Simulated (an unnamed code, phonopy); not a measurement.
# LiY (hypothetical): highest at Gamma without the LO-TO term against volume, fitted and tested on a withheld row

System: LiY (hypothetical), 1 Y and 1 Li in the cell, space group Pm-3m. From the study “LiY (hypothetical, Pm-3m): phonons against volume”.

Method: DFT PBEsol, scalar-relativistic, plane waves, PAW (unnamed code). Settings shared by all rows: cutoff 420 eV.

Results; the value marked ? is withheld:

```tsv
volume (Å³/atom)	highest at Gamma without the LO-TO term (cm⁻¹)
24.196	342.19
24.57	337.12
24.945	332.10
25.319	?
25.693	322.28
26.192	315.87
```

**Question.** Fit the rows given and predict the highest at Gamma without the LO-TO term at volume = 25.319 Å³/atom.

**Law.** A mode with a constant Grüneisen parameter γ obeys ln ω = const − γ ln V, a straight line in u = ln(V/25.319). In symbols, ln ω = c0 + c1 u, with highest at Gamma without the LO-TO term in cm⁻¹.

**Fit.** Least squares on 5 rows: the means are -0.0083434 for u and 5.79838 for ln ω; the sums about the means are Sxx = 0.00419755 and Sxy = -0.00424256. So c1 = Sxy/Sxx = -1.0107 and c0 = 5.79838 − c1 × (-0.0083434) = 5.78995.

```tsv
volume (Å³/atom)	u	ln ω	computed	fit	computed − fit
24.196	-0.045368	5.8354	342.19	342.340	-0.150
24.57	-0.030029	5.8204	337.12	337.073	0.047
24.945	-0.014882	5.8054	332.10	331.952	0.148
25.693	0.014663	5.7754	322.28	322.186	0.094
26.192	0.033899	5.7553	315.87	315.983	-0.113
```

The slope gives γ = −c1 = 1.01: the frequency falls as the cell expands.

**Prediction.** At volume = 25.319 Å³/atom, u = 0, the fit gives ln ω = 5.7900, so the law predicts 326.997 cm⁻¹. The computed value is 327.16 cm⁻¹, 0.163 above the prediction (under 0.1 % of it). The row lies between fitted rows, so this is an interpolation.

Measured cost of this study's runs, whether or not they are used above (unnamed code, PBEsol, LiY, 2 atoms, cutoff 420 eV), all on 4 threads of Arm Neoverse V2, shared host:

| run | k-mesh | q-mesh | runs | wall time |
| --- | --- | --- | --- | --- |
| SCF | 6×6×6 | – | 1 | 0.3 s |
| cell relaxation | 12×12×12 | – | 3 | 1.5 to 2.4 s each |
| DFPT phonons | 12×12×12 | 4×4×4 | 6 | 2.8 to 3 min each |
| SCF | 12×12×12 | – | 5 | 0.65 to 0.69 s each |

[Logs are printed without paths, hosts, clocks, repeated set-up lines and the standing remarks that a program may print on its own settings, such as how far it seeks lower states.]

[Hosts, paths, dates, database ids (printed as entryN), source tags and the programs' standing remarks are cut or masked in the printed files.]

[A step with changed settings may run another functional than the one named; its input shows which.]
